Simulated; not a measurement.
# Calculated records

**Cu(111)/C(111) interface (72 atoms): geometry optimisation**

The cell holds 72 atoms: 18 Cu and 54 C. Its edges and angles: a = 6.718 Å, b = 7.618 Å, c = 10.557 Å, α = 90.0°, β = 90.0°, γ = 100.9°. It derives from Cu and C. fcc Cu(111), 2 repeat layers, 9 surface cells, strained -0.66 and -0.66 %; diamond-structure C(111), 3 layers, 9 cells, +0.67 and +0.67 %; outer planes 2.18 A apart and 1.67 A at the second interface of the periodic stack, displaced by a Gaussian of 0.02 A; then relaxed. Regions: Cu, 18 atoms (18 Cu); C, 54 atoms (54 C). The structure's axis is c.

- method: Kohn-Sham DFT, PBEsol, PAW (set soft_2), plane waves
- program: unnamed code
- settings of one run: cutoff 420 eV, 2×2×1 k-mesh, Fermi-Dirac occupations, smearing width 0.025 eV, threads 4, repeats 1×1×1
- cost: 3 runs, 4.1 min in all on 4 threads of Arm Neoverse V2, shared host (the runs of this entry)
- notes: The host structure and its lattice constant were typed by rule, without a check against the phase diagram.
- energy change in the relaxation: -83.88 meV/atom
- r.m.s. displacement: 0.404 Å
- largest displacement: 0.779 Å
- free energy per atom: -1831.8892 eV/atom
- density: 5.61 g/cm³
- pressure: -9.577 GPa
- r.m.s. force component: 0.0106 eV/Å
- spacing of highest filled and lowest empty level: 0.7133 eV
- wall time of the 3 DFT runs: 4.1 min

Relaxation lowers the energy by 83.9 meV/atom and moves atoms by 0.40 Å r.m.s.; the r.m.s. force component goes from 1.1 to 0.011 eV/Å, the pressure goes from -5.7 to -9.6 GPa. First to last step the energy falls by 6.039 eV; the largest move, 0.78 Å, is that of Cu13, with 3 other atoms within 2 % of it.

[Hosts, paths, dates, database ids (printed as entryN), source tags and the programs' standing remarks are cut or masked in the printed files.]
